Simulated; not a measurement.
Entries from a set of simulations; values are calculated unless marked as measured.

### How settings change the result for wurtzite SiC, size series (200 atoms)

The cell holds 200 atoms: 100 Si and 100 C. Cell: a = 15.380 Å, b = 15.380 Å, c = 10.096 Å, α = 90.0°, β = 90.0°, γ = 120.0°. It derives from SiC (wurtzite), repeated 5×5×2. wurtzite SiC (a = 3.076 A, c = 5.048 A), 5 x 5 x 2 conventional cells; every coordinate displaced by a Gaussian of 0.08 A.

| Quantity | Value |
| --- | --- |
| method | Kohn-Sham DFT, PBE, PAW (set soft_2), plane waves (and 3 further levels or steps) |
| program | unnamed code |
| settings of one run | cutoff 420 eV, 1×1×1 k-mesh, Gaussian occupations, smearing width 0.025 eV, threads 4, repeats 1×1×1, PAW set soft 2 |
| cost | 6 runs, 4.9 min in all on 4 threads of Intel Xeon at 2.60GHz (Ice Lake), shared host (the runs of this entry) |
| notes | One k-point samples the zone, so gaps and level spacings can miss the band edges. The geometry was built by rule, was displaced at random and isn’t relaxed at this level: its force components are 2.5 eV/Å r.m.s. |
| free energy per atom | -443.3197 eV/atom |
| density | 3.219 g/cm³ |
| pressure | 9.444 GPa |
| r.m.s. force component | 2.455 eV/Å |
| spacing of highest filled and lowest empty level | 1.65 eV |
| wall time of the 4 DFT runs | 3.1 min |

Changes of model move the forces as follows: functional PBEsol (0.76 %), functional LDA (2.6 %) and functional r2SCAN (500 eV) (3.6 %). No finished run tests a higher cutoff or a denser k-mesh on its own, so convergence there is open. The highest filled and lowest empty levels differ by 1.65 eV at Γ alone; the mesh holds the band edges only if they fold onto it, so the gap at this level can be narrower or closed, while semilocal functionals tend to narrow gaps against experiment.

[Hosts, paths, dates, database ids (printed as entryN), source tags and the programs' standing remarks are cut or masked in the printed files.]
